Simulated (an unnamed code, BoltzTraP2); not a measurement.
# SiPbN2 (invented, chalcopyrite type): band edges, effective masses and transport, part 2 of 4

Wanted: the gap, valleys, effective masses and constant-relaxation-time transport of SiPbN2 (invented, chalcopyrite type).

unnamed code; DFT LDA, scalar-relativistic, plane waves, PAW.

So far, gap on the ground-state mesh (eV): step 3 (rough relaxation) 0.287. The relaxed cell has a = 5.353, c = 7.346 Å (conventional setting).

### Step 4. Relaxation

Gaps and masses hang on the geometry, which is therefore relaxed at this level first.

The input, input.yaml:

```yaml
crystal:
  lattice:
    - [-2.6763719248, 2.6763719248, 3.6732448204]
    - [2.6763719248, -2.6763719248, 3.6732448204]
    - [2.6763719248, 2.6763719248, -3.6732448204]
  atoms:
    - { symbol: Pb, position: [0.0, 0.0, 0.0] }
    - { symbol: Pb, position: [0.75, 0.25, 0.5] }
    - { symbol: Si, position: [0.5, 0.5, 0.0] }
    - { symbol: Si, position: [0.25, 0.75, 0.5] }
    - { symbol: "N", position: [0.375, 0.7401246952, -0.1348753048] }
    - { symbol: "N", position: [0.875, 0.5098753048, 0.1348753048] }
    - { symbol: "N", position: [0.2598753048, 0.125, 0.6348753048] }
    - { symbol: "N", position: [0.4901246952, 0.625, 0.3651246952] }
kpoints:
  mp_grid: { grid: [10, 10, 10] }
hamiltonian:
  xc: lda
scf:
  occupations: { method: gaussian, width: 0.01 }
output:
  forces: true
  stress: true
  eigenvalues: true
  write_density: true
  write_potential: true
  elf: true
  volumetric_format: npy
relax:
  adjacent_minimum: "off"
  f_tol: 0.005
  max_steps: 80
  cell: { stress_tol: 0.05 }
```

On the command line:

```
> dft run input.yaml --threads 4 --pin off --max-ram 9216MiB --backend cpu --events-out ev --progress --plain --runs-dir out
```

Numbers of over 12 decimals in the logs are rounded to 6 here.

What it wrote:

```text
[...]
Crystal: 8 atoms, lattice volume = 105.245 Å³
Basis set: ecut = 420 eV, 2069 PW (Γ)
Bands: 36, of which v1, the nominal top of the filled ones, is band 28 counted from 1 (27 counted from 0)
Symmetry: 8 space group operations
[...]
k-points: 102 of 1000 (time reversal used)
[...]
SCF iter   1: F=—  HF=-25921.020295 eV  |F-HF|=—  |Δ(HF+E_count)|=         —  Δρ=1.05e-2  dr2=1.32e-1  ethr=1.77e-3  ⟨swp⟩=7.8  Hψ=18350  notcnv=0
[...]
SCF iter   6: F=-25920.987177 eV  HF=-25920.987177 eV  |F-HF|=5.70e-9  |Δ(HF+E_count)|=   6.14e-8  Δρ=5.57e-6  dr2=1.89e-8  ethr=1.79e-10  ⟨swp⟩=16.0  Hψ=30071  notcnv=0
SCF 1 converged in 6 iterations: F = -25920.987177 eV  dr2 = 1.89e-8
[...]
relax step   1: F+E_penalty+E_count = -25920.98717654 eV  Δ(F+E_penalty+E_count) = +0.000e0 eV  max|allowed force component| = 2.103e-2 eV/Å  Δτ_max = 0.0000 Å  P = -0.028 GPa  Ω = 105.245 Å³  (6 SCF iters, dr2 threshold 1.00e-7 eV, accepted)
Crystal: 8 atoms, lattice volume = 105.295 Å³
Basis set: ecut = 420 eV, 2053 PW (Γ)
[...]
SCF iter   6: F=-25920.987275 eV  HF=-25920.987275 eV  |F-HF|=1.09e-11  |Δ(HF+E_count)|=  4.73e-11  Δρ=9.65e-8  dr2=7.84e-12  ethr=1.01e-12  ⟨swp⟩=5.9  Hψ=20687  notcnv=0
SCF 2 converged in 6 iterations: F = -25920.987275 eV  dr2 = 7.84e-12
relax step   2: F+E_penalty+E_count = -25920.98727494 eV  Δ(F+E_penalty+E_count) = -9.840e-5 eV  max|allowed force component| = 4.639e-3 eV/Å  Δτ_max = 0.0019 Å  P = -0.115 GPa  Ω = 105.295 Å³  energy of the carried Pulay correction = -1.388e-4 eV  (6 SCF iters, accepted)
Crystal: 8 atoms, lattice volume = 105.163 Å³
[...]
SCF iter   6: F=-25920.987696 eV  HF=-25920.987696 eV  |F-HF|=7.28e-12  |Δ(HF+E_count)|=  3.64e-12  Δρ=7.94e-8  dr2=6.24e-12  ethr=1.00e-12  ⟨swp⟩=6.2  Hψ=20352  notcnv=0
SCF 3 converged in 6 iterations: F = -25920.987696 eV  dr2 = 6.24e-12
relax step   3: F+E_penalty+E_count = -25920.98769610 eV  Δ(F+E_penalty+E_count) = -4.212e-4 eV  max|allowed force component| = 5.296e-3 eV/Å  Δτ_max = 0.0005 Å  P = +0.081 GPa  Ω = 105.163 Å³  energy of the carried Pulay correction = +2.295e-4 eV  (6 SCF iters, accepted)
[...]
relax step   4: F+E_penalty+E_count = -25920.98758813 eV  Δ(F+E_penalty+E_count) = +1.080e-4 eV  max|allowed force component| = 1.905e-3 eV/Å  Δτ_max = 0.0002 Å  P = +0.007 GPa  Ω = 105.206 Å³  energy of the carried Pulay correction = +1.085e-4 eV  (6 SCF iters, accepted)
[...]
SCF iter   1: F=—  HF=-25920.987463 eV  |F-HF|=—  |Δ(HF+E_count)|=         —  Δρ=1.71e-5  dr2=3.07e-8  ethr=3.69e-7  ⟨swp⟩=3.7  Hψ=28339  notcnv=0
eigensolver tolerance schedule: the retry pair's looser diagonalisation over-reported the residual by 6712.99 of it (diagonalisation noise at 3.96 of the residual, at the tolerance the schedule requests for it); recorded, not acted on — ethr = c·dr2/N_el stays at c = 1.0e-1
[...]
SCF iter   2: F=—  HF=-25920.987464 eV  |F-HF|=—  |Δ(HF+E_count)|=   3.76e-7  Δρ=8.90e-6  dr2=8.24e-9  ethr=5.49e-11  ⟨swp⟩=3.6  Hψ=9309  notcnv=0
[...]
SCF iter   8: F=-25920.987464 eV  HF=-25920.987464 eV  |F-HF|=0.00e0  |Δ(HF+E_count)|=  7.28e-12  Δρ=6.46e-10  dr2=4.59e-16  ethr=1.00e-12  ⟨swp⟩=3.2  Hψ=11204  notcnv=0
SCF 5 converged in 8 iterations: F = -25920.987464 eV  dr2 = 4.59e-16
relax step   5: F+E_penalty+E_count = -25920.98746353 eV  Δ(F+E_penalty+E_count) = +1.246e-4 eV  max|allowed force component| = 1.926e-3 eV/Å  Δτ_max = 0.0000 Å  P = +0.006 GPa  Ω = 105.206 Å³  stress off target by 1.24e-2 GPa  SCF on the basis re-selected at this cell (its energy is not comparable with the rows above)  (8 SCF iters)
basis re-selected at this cell: Δ(F+E_penalty+E_count) = +1.246e-4 eV, ΔP = -0.001 GPa vs the last step (what re-selecting the basis moved, of the pressure what is left beyond the Pulay correction that the steps carried, after the strain that the cell walked since its last selection, with what the two solves' SCF thresholds leave and, on support functions, any second-order correction that the steps lacked; it is no m [...]
SCF converged after 8 iterations
Free energy (F): -25920.987464 eV
[...]
Internal energy: -25920.987464 eV  (E = F + TS)
E sigma→0 (E₀):  -25920.987464 eV
Fermi energy:    11.067236 eV
[...]
--- Forces (eV/Å), atoms counted from 1 ---
  atom   1  Pb     0.00000000     0.00000000    -0.00000000
  atom   2  Pb     0.00000000    -0.00000000    -0.00000000
  atom   3  Si     0.00000000    -0.00000000     0.00000000
  atom   4  Si     0.00000000     0.00000000     0.00000000
  atom   5  N      0.00192627     0.00000000    -0.00000000
  atom   6  N     -0.00192627     0.00000000    -0.00000000
  atom   7  N     -0.00000000    -0.00192627     0.00000000
  atom   8  N      0.00000000     0.00192627    -0.00000000
  max |Σ_I F_I| component: 1.11e-16 eV/Å
--- Stress (GPa, compression-positive) ---
        0.012365       0.000000      -0.000000
        0.000000       0.012365      -0.000000
        0.000000      -0.000000      -0.007972
  P = ⅓ Tr σ = 0.0056 GPa (0.056 kbar)
--- Band table (eV; the first three rows and the last of 102) ---
  k-point 0: bands = [... 24 lower, 8.8633, 8.8633, 9.1037, 10.0619, 11.2069, 14.0333, 14.0333, 16.1601, ... 4 higher]
  k-point 1: bands = [... 24 lower, 8.5806, 9.0193, 9.2189, 10.2822, 11.4059, 13.9585, 14.0094, 15.9226, ... 4 higher]
  k-point 2: bands = [... 24 lower, 8.3844, 8.8369, 10.0464, 10.5480, 11.8345, 13.9605, 14.0621, 15.5694, ... 4 higher]
  k-point 101: bands = [... 24 lower, 9.5458, 9.5458, 10.2796, 10.2796, 13.1019, 13.1019, 13.7162, 13.7162, ... 4 higher]
--- Relaxed structure (4 steps of the walk, 4 accepted, 1 SCFs on fresh bases) ---
[...]
cell:  # Å, volume = 105.2062 Å³
    - [-2.679702, 2.679702, 3.662757]
    - [2.679702, -2.679702, 3.662757]
    - [2.679702, 2.679702, -3.662757]
  atoms:
    - { symbol: Pb, position: [0, 0, 0] }
    - { symbol: Pb, position: [0.750000, 0.250000, 0.500000] }
    - { symbol: Si, position: [0.5, 0.5, 0] }
    - { symbol: Si, position: [0.250000, 0.750000, 0.500000] }
    - { symbol: N, position: [0.375000, 0.739709, -0.135291] }
    - { symbol: N, position: [0.875, 0.510291, 0.135291] }
    - { symbol: N, position: [0.260291, 0.125, 0.635291] }
    - { symbol: N, position: [0.489709, 0.625, 0.364709] }
```

Wall time 19 s (4 threads of AMD EPYC 9R45, shared host); peak memory 0.7 GiB.

The steps of the relaxation:

| step | energy less that of the first step (eV) | largest force component (eV/Å) | pressure (GPa) | volume (Å³) |
| --- | --- | --- | --- | --- |
| 1 | 0.0000 | 0.0210 | -0.03 | 105.25 |
| 2 | -0.0001 | 0.0046 | -0.11 | 105.30 |
| 3 | -0.0005 | 0.0053 | 0.08 | 105.16 |
| 4 | -0.0004 | 0.0019 | 0.01 | 105.21 |
| 5* | -0.0003 | 0.0019 | 0.01 | 105.21 |

Relaxation steps marked * repeat the geometry before them on a plane-wave basis chosen anew for their cell, so energy and pressure can jump there.

The run keeps the 8 symmetry operations that it works with, so distortions that break them were not tested.

| conventional cell, symmetrised | before | after | change |
| --- | --- | --- | --- |
| a (Å) | 5.353 | 5.359 | +0.1 % |
| b (Å) | 5.353 | 5.359 | +0.1 % |
| c (Å) | 7.346 | 7.326 | -0.3 % |
| volume (Å³/atom) | 13.16 | 13.15 | -0.0 % |

Final coordinates:

```xyz
8
Lattice="-2.6797 2.6797 3.6628 2.6797 -2.6797 3.6628 2.6797 2.6797 -3.6628" Properties=species:S:1:pos:R:3 pbc="T T T"
Pb    0.0000    0.0000    0.0000
Pb    0.0000    2.6797    1.8314
Si    0.0000    0.0000    3.6628
Si    2.6797    0.0000    1.8314
N     0.6148   -1.3399    4.5784
N    -0.6148    1.3399    4.5784
N     1.3399    2.0649   -0.9157
N     1.3399    0.6148    2.7471
```

Numbers from this step:

- free energy: -25920.9875 eV
- pressure: 0.005586 GPa
- energy per atom: -3240.1234 eV
- volume per atom: 13.15 Å³
- VBM k: 0.3, -0.3000, 0.3
- gap on the ground-state mesh: 0.2797 eV
- direct gap on the ground-state mesh: 0.9542 eV

Valence density in the ac plane of the cell as run, not the conventional one, at fractional y = 0.500, with atoms of Si and N within 0.2 Å of it. It is the smooth field of the valence electrons, not physical close to the nuclei.

Ten even steps from '0' (0.1 e/Å³) to '9' (3.5 e/Å³), each cell a mean:
```
000000000011110
000000000000000
000001100000000
000000000000000
000000000000110
000000000000100
000000000000000
000000000000000
000000111100000
000001232100000
210002442000123
310012331001367
200001221013898
100001100025995
000000000124541
```
Columns run along a (5.3 Å), rows up along c (5.3 Å). Atoms in or near the plane, at fractional coordinates: Si at (0.50, 0.00), N at (0.88, 0.14).

Electrostatic potential energy in the ac plane of the cell as run, not the conventional one, at fractional y = 0.500, with atoms of Si and N within 0.2 Å of it. With pseudopotentials it is smooth inside the atoms' cores, unlike the true potential.

Ten even steps from '0' (-48 eV) to '9' (14 eV), each cell a mean:
```
999984001589999
999985235899999
999987778999999
999999999999888
999999999998778
999999999998789
999999999998899
999999999999999
999899999999999
998899767999999
888998558999987
799998678889622
799999864576101
999998510265005
999996100276469
```
Columns run along a (5.3 Å; values clipped at the 3rd and 97th percentile), rows up along c (5.3 Å). Atoms in or near the plane, at fractional coordinates: Si at (0.50, 0.00), N at (0.88, 0.14).

ELF in the ac plane of the cell as run, not the conventional one, at fractional y = 0.500, with atoms of Si and N within 0.2 Å of it. It is the smooth field of the valence electrons, not physical close to the nuclei.

Values, 15 rows by 15 columns, each cell a mean:
```
0.13 0.05 0.05 0.12 0.22 0.19 0.14 0.16 0.15 0.48 0.70 0.72 0.71 0.59 0.34
0.14 0.08 0.08 0.17 0.31 0.37 0.31 0.24 0.22 0.31 0.39 0.40 0.33 0.23 0.18
0.21 0.11 0.13 0.28 0.46 0.54 0.49 0.36 0.21 0.15 0.15 0.17 0.21 0.25 0.27
0.22 0.13 0.20 0.38 0.51 0.54 0.46 0.28 0.12 0.07 0.12 0.22 0.31 0.36 0.34
0.18 0.13 0.26 0.42 0.49 0.45 0.30 0.13 0.05 0.08 0.20 0.31 0.38 0.39 0.33
0.12 0.14 0.28 0.40 0.41 0.29 0.13 0.06 0.07 0.14 0.23 0.31 0.36 0.34 0.25
0.08 0.12 0.23 0.31 0.27 0.15 0.10 0.15 0.20 0.21 0.22 0.26 0.28 0.24 0.15
0.09 0.13 0.18 0.21 0.18 0.19 0.31 0.46 0.49 0.37 0.22 0.18 0.17 0.12 0.08
0.25 0.25 0.21 0.18 0.24 0.46 0.66 0.75 0.72 0.54 0.25 0.12 0.09 0.12 0.20
0.59 0.50 0.29 0.23 0.45 0.72 0.79 0.79 0.78 0.59 0.22 0.10 0.19 0.40 0.56
0.79 0.63 0.30 0.28 0.60 0.77 0.76 0.78 0.76 0.50 0.18 0.29 0.58 0.73 0.78
0.80 0.57 0.22 0.29 0.62 0.77 0.80 0.83 0.72 0.37 0.36 0.66 0.75 0.61 0.67
0.76 0.42 0.14 0.27 0.58 0.76 0.83 0.78 0.47 0.29 0.70 0.83 0.56 0.22 0.58
0.65 0.24 0.09 0.23 0.49 0.68 0.65 0.39 0.16 0.41 0.86 0.83 0.48 0.43 0.76
0.38 0.10 0.06 0.15 0.32 0.37 0.20 0.23 0.21 0.52 0.85 0.82 0.75 0.79 0.74
```
Columns run along a (5.3 Å), rows up along c (5.3 Å). Atoms in or near the plane, at fractional coordinates: Si at (0.50, 0.00), N at (0.88, 0.14).

### Step 5. Tight relaxation

The runs that follow take small differences, which need a base closer to rest than an ordinary relaxation gives.

The input, input.yaml:

```yaml
crystal:
  lattice:
    - [-2.6797024244, 2.6797024244, 3.6627571958]
    - [2.6797024244, -2.6797024244, 3.6627571958]
    - [2.6797024244, 2.6797024244, -3.6627571958]
  atoms:
    - { symbol: Pb, position: [0.0, 0.0, 0.0] }
    - { symbol: Pb, position: [0.75, 0.25, 0.5] }
    - { symbol: Si, position: [0.5, 0.5, 0.0] }
    - { symbol: Si, position: [0.25, 0.75, 0.5] }
    - { symbol: "N", position: [0.375, 0.7397089492, -0.1352910508] }
    - { symbol: "N", position: [0.875, 0.5102910508, 0.1352910508] }
    - { symbol: "N", position: [0.2602910508, 0.125, 0.6352910508] }
    - { symbol: "N", position: [0.4897089492, 0.625, 0.3647089492] }
kpoints:
  mp_grid: { grid: [10, 10, 10] }
hamiltonian:
  xc: lda
scf:
  occupations: { method: fixed }
output:
  forces: true
  stress: true
  eigenvalues: true
relax:
  adjacent_minimum: "off"
  f_tol: 0.001
  max_steps: 60
  cell: { stress_tol: 0.01 }
```

What it wrote:

```text
[...]
Crystal: 8 atoms, lattice volume = 105.206 Å³
Basis set: ecut = 420 eV, 2053 PW (Γ)
Bands: 36, of which v1, the nominal top of the filled ones, is band 28 counted from 1 (27 counted from 0)
Symmetry: 8 space group operations
[...]
k-points: 102 of 1000 (time reversal used)
[...]
- [2.680192, 2.680192, -3.661153]
  atoms:
    - { symbol: Pb, position: [0, 0, 0] }
    - { symbol: Pb, position: [0.750000, 0.25, 0.5] }
    - { symbol: Si, position: [0.500000, 0.500000, 0] }
    - { symbol: Si, position: [0.25, 0.750000, 0.5] }
    - { symbol: N, position: [0.375000, 0.739751, -0.135249] }
    - { symbol: N, position: [0.875, 0.510249, 0.135249] }
    - { symbol: N, position: [0.260249, 0.125000, 0.635249] }
    - { symbol: N, position: [0.489751, 0.625, 0.364751] }
[key lines of the parts left out:]
SCF converged after 5 iterations
Free energy (F): -25920.987473 eV
Fermi energy:    10.927052 eV
P = ⅓ Tr σ = -0.0023 GPa (-0.023 kbar)
```

Elapsed: 19 s, on 4 threads; peak memory 0.68 GiB.

Little changed from the start: no atom moved by 0.005 Å and no cell edge by 0.1 %.

This step gave:

* pressure: -0.002331 GPa
* gap on the ground-state mesh: 0.2852 eV
* direct gap on the ground-state mesh: 0.9570 eV

### Step 6. Band mesh and path

Transport needs the bands over the whole zone. They are solved at fixed density on 14×14×14 points, with empty bands.

The input, input.yaml:

```yaml
crystal:
  lattice:
    - [-2.680192372, 2.680192372, 3.6611532325]
    - [2.680192372, -2.680192372, 3.6611532325]
    - [2.680192372, 2.680192372, -3.6611532325]
  atoms:
    - { symbol: Pb, position: [0.0, 0.0, 0.0] }
    - { symbol: Pb, position: [0.75, 0.25, 0.5] }
    - { symbol: Si, position: [0.5, 0.5, 0.0] }
    - { symbol: Si, position: [0.25, 0.75, 0.5] }
    - { symbol: "N", position: [0.375, 0.7397510259, -0.1352489741] }
    - { symbol: "N", position: [0.875, 0.5102489741, 0.1352489741] }
    - { symbol: "N", position: [0.2602489741, 0.125, 0.6352489741] }
    - { symbol: "N", position: [0.4897510259, 0.625, 0.3647510259] }
kpoints:
  mp_grid: { grid: [10, 10, 10] }
  band_path:
    path:
      - [[0.0, 0.0, 0.0], [0.0, 0.0, 0.5], [0.25, 0.25, 0.25], [0.0, 0.5, 0.0], [0.0, 0.0, 0.0], [0.5, 0.5, -0.5], [0.38397881, 0.61602119, -0.38397881]]
      - [[-0.38397881, 0.38397881, 0.38397881], [0.0, 0.0, 0.0]]
      - [[0.0, 0.0, 0.5], [-0.26795763, 0.26795763, 0.5]]
      - [[0.5, 0.5, -0.26795763], [0.5, 0.5, -0.5]]
    npoints: 8
hamiltonian:
  xc: lda
scf:
  occupations: { method: gaussian, width: 0.01 }
  n_extra_bands: 14
output:
  eigenvalues: true
  boltztrap: { nscf_kmesh: [14, 14, 14] }
checkpoint:
  read: start.run
  write: ck
  compress: false
  write_wavefunctions: false
  write_every: 100000
```

What it wrote:

```text
[...]
Crystal: 8 atoms, lattice volume = 105.199 Å³
Basis set: ecut = 420 eV, 2053 PW (Γ)
Bands: 42, of which v1, the nominal top of the filled ones, is band 28 counted from 1 (27 counted from 0)
Symmetry: 8 space group operations
[...]
k-points: 102 of 1000 (time reversal used)
[...]
SCF iter   7: F=-25920.987473 eV  HF=-25920.987473 eV  |F-HF|=0.00e0  |Δ(HF+E_count)|=    0.00e0  Δρ=1.07e-8  dr2=5.40e-14  ethr=1.00e-12  ⟨swp⟩=2.0  Hψ=11817  notcnv=0
SCF 1 converged in 7 iterations: F = -25920.987473 eV  dr2 = 5.40e-14
[...]
NSCF: frozen V_eff on 76 k-points
[...]
SCF converged after 7 iterations
Free energy (F): -25920.987473 eV
[...]
Internal energy: -25920.987473 eV  (E = F + TS)
E sigma→0 (E₀):  -25920.987473 eV
Fermi energy:    11.069884 eV
[...]
--- Band table (eV; the first three rows and the last of 102) ---
  k-point 0: bands = [... 24 lower, 8.8649, 8.8649, 9.1059, 10.0627, 11.2122, 14.0351, 14.0351, 16.1629, ... 10 higher]
  k-point 1: bands = [... 24 lower, 8.5820, 9.0214, 9.2191, 10.2832, 11.4108, 13.9596, 14.0113, 15.9206, ... 10 higher]
  k-point 2: bands = [... 24 lower, 8.3851, 8.8383, 10.0468, 10.5491, 11.8380, 13.9626, 14.0620, 15.5717, ... 10 higher]
  k-point 101: bands = [... 24 lower, 9.5466, 9.5466, 10.2821, 10.2821, 13.1037, 13.1037, 13.7189, 13.7189, ... 10 higher]
```

The job ended after 14 s (4 threads; peak memory 0.85 GiB; 51 s of CPU time).

Electronic bands along the path, in eV, zero at the Fermi level of the run; v1 is the highest filled band, c1 the lowest empty one:

| point | v4 | v3 | v2 | v1 | c1 | c2 | c3 | c4 |
| --- | --- | --- | --- | --- | --- | --- | --- | --- |
| Γ | -2.21 | -2.21 | -1.96 | -1.01 | 0.14 | 2.96 | 2.96 | 5.09 |
| halfway | -2.66 | -2.25 | -0.74 | -0.49 | 0.95 | 2.88 | 3.30 | 4.20 |
| X | -1.94 | -1.94 | -1.46 | -1.46 | 2.38 | 2.38 | 3.51 | 3.51 |
| halfway | -2.00 | -2.00 | -1.57 | -1.57 | 2.24 | 2.24 | 3.70 | 3.70 |
| P | -1.94 | -1.94 | -1.69 | -1.69 | 2.15 | 2.15 | 3.91 | 3.91 |
| halfway | -2.35 | -1.58 | -1.10 | -1.01 | 1.62 | 2.34 | 3.30 | 4.02 |
| N | -1.93 | -1.16 | -0.97 | -0.30 | 1.40 | 2.24 | 2.40 | 4.59 |
| halfway | -2.43 | -1.78 | -1.22 | -0.59 | 1.31 | 2.48 | 2.89 | 3.89 |
| Γ | -2.21 | -2.21 | -1.96 | -1.01 | 0.14 | 2.96 | 2.96 | 5.09 |
| halfway | -2.69 | -2.32 | -2.32 | -0.51 | 2.43 | 2.53 | 2.53 | 3.52 |
| M | -1.52 | -1.52 | -0.79 | -0.79 | 2.03 | 2.03 | 2.65 | 2.65 |
| halfway | -1.75 | -1.54 | -0.94 | -0.61 | 1.59 | 2.08 | 2.71 | 3.24 |
| S | -2.13 | -1.62 | -1.25 | -0.34 | 1.17 | 2.20 | 2.89 | 3.92 |
| jump to S0 | -2.13 | -1.62 | -1.25 | -0.34 | 1.17 | 2.20 | 2.89 | 3.92 |
| halfway | -2.47 | -1.74 | -0.57 | -0.55 | 0.80 | 2.50 | 3.48 | 3.55 |
| Γ | -2.21 | -2.21 | -1.96 | -1.01 | 0.14 | 2.96 | 2.96 | 5.09 |
| jump to X | -1.94 | -1.94 | -1.46 | -1.46 | 2.38 | 2.38 | 3.51 | 3.51 |
| halfway | -1.65 | -1.65 | -1.48 | -1.48 | 2.13 | 2.13 | 3.38 | 3.38 |
| R | -1.94 | -1.94 | -0.98 | -0.98 | 1.68 | 1.68 | 3.46 | 3.46 |
| jump to G | -1.94 | -1.94 | -0.98 | -0.98 | 1.68 | 1.68 | 3.46 | 3.46 |
| halfway | -1.75 | -1.75 | -0.77 | -0.77 | 1.69 | 1.69 | 3.21 | 3.21 |
| M | -1.52 | -1.52 | -0.79 | -0.79 | 2.03 | 2.03 | 2.65 | 2.65 |

The path shows an indirect gap of 0.29 eV (valence top between S0 and Γ, conduction bottom at Γ). The least direct gap is 0.93 eV.

### Step 7. Search between mesh points

An extremum need not lie on a mesh point. Small steps around each candidate give slope and curvature, and a Newton step moves towards the true extremum.

input.yaml, the sections that differ from step 6:

```yaml
kpoints:
  mp_grid: { grid: [10, 10, 10] }
output:
  eigenvalues: true
  eigenstates:
    kpoints:
      - [0.285714286, -0.285714286, 0.285714286]
      - [0.263583563, -0.263583563, 0.307845009]
      - [0.307845009, -0.307845009, 0.307845009]
      - [0.315944939, -0.255483632, 0.255483632]
      - [0.285714286, -0.285714286, 0.317011854]
      - [0.254416717, -0.254416717, 0.285714286]
      - [0.291441802, -0.248689201, 0.27998677]
      - [0.248689201, -0.291441802, 0.32273937]
      [... 30 more points cut here ...]
# crystal, hamiltonian, scf, checkpoint: as in step 6
```

What it wrote:

```text
[...]
Crystal: 8 atoms, lattice volume = 105.199 Å³
Basis set: ecut = 420 eV, 2053 PW (Γ)
Bands: 42, of which v1, the nominal top of the filled ones, is band 28 counted from 1 (27 counted from 0)
Symmetry: 8 space group operations
[...]
k-points: 102 of 1000 (time reversal used)
[...]
SCF iter   7: F=-25920.987473 eV  HF=-25920.987473 eV  |F-HF|=0.00e0  |Δ(HF+E_count)|=    0.00e0  Δρ=1.07e-8  dr2=5.40e-14  ethr=1.00e-12  ⟨swp⟩=2.0  Hψ=11817  notcnv=0
SCF 1 converged in 7 iterations: F = -25920.987473 eV  dr2 = 5.40e-14
[...]
SCF converged after 7 iterations
Free energy (F): -25920.987473 eV
[...]
Internal energy: -25920.987473 eV  (E = F + TS)
E sigma→0 (E₀):  -25920.987473 eV
Fermi energy:    11.069884 eV
[...]
--- Band table (eV; the first three rows and the last of 102) ---
  k-point 0: bands = [... 24 lower, 8.8649, 8.8649, 9.1059, 10.0627, 11.2122, 14.0351, 14.0351, 16.1629, ... 10 higher]
  k-point 1: bands = [... 24 lower, 8.5820, 9.0214, 9.2191, 10.2832, 11.4108, 13.9596, 14.0113, 15.9206, ... 10 higher]
  k-point 2: bands = [... 24 lower, 8.3851, 8.8383, 10.0468, 10.5491, 11.8380, 13.9626, 14.0620, 15.5717, ... 10 higher]
  k-point 101: bands = [... 24 lower, 9.5466, 9.5466, 10.2821, 10.2821, 13.1037, 13.1037, 13.7189, 13.7189, ... 10 higher]
```

It took 6 s on 4 threads; peak memory 0.68 GiB.

[end of part 2 of 4]

[Launcher and loader lines and one remark on files are left out of these logs.]

[Logs are printed without paths, hosts, clocks, repeated set-up lines and the standing remarks that a program may print on its own settings, such as how far it seeks lower states.]

[Hosts, paths, dates, database ids (printed as entryN), source tags and the programs' standing remarks are cut or masked in the printed files.]
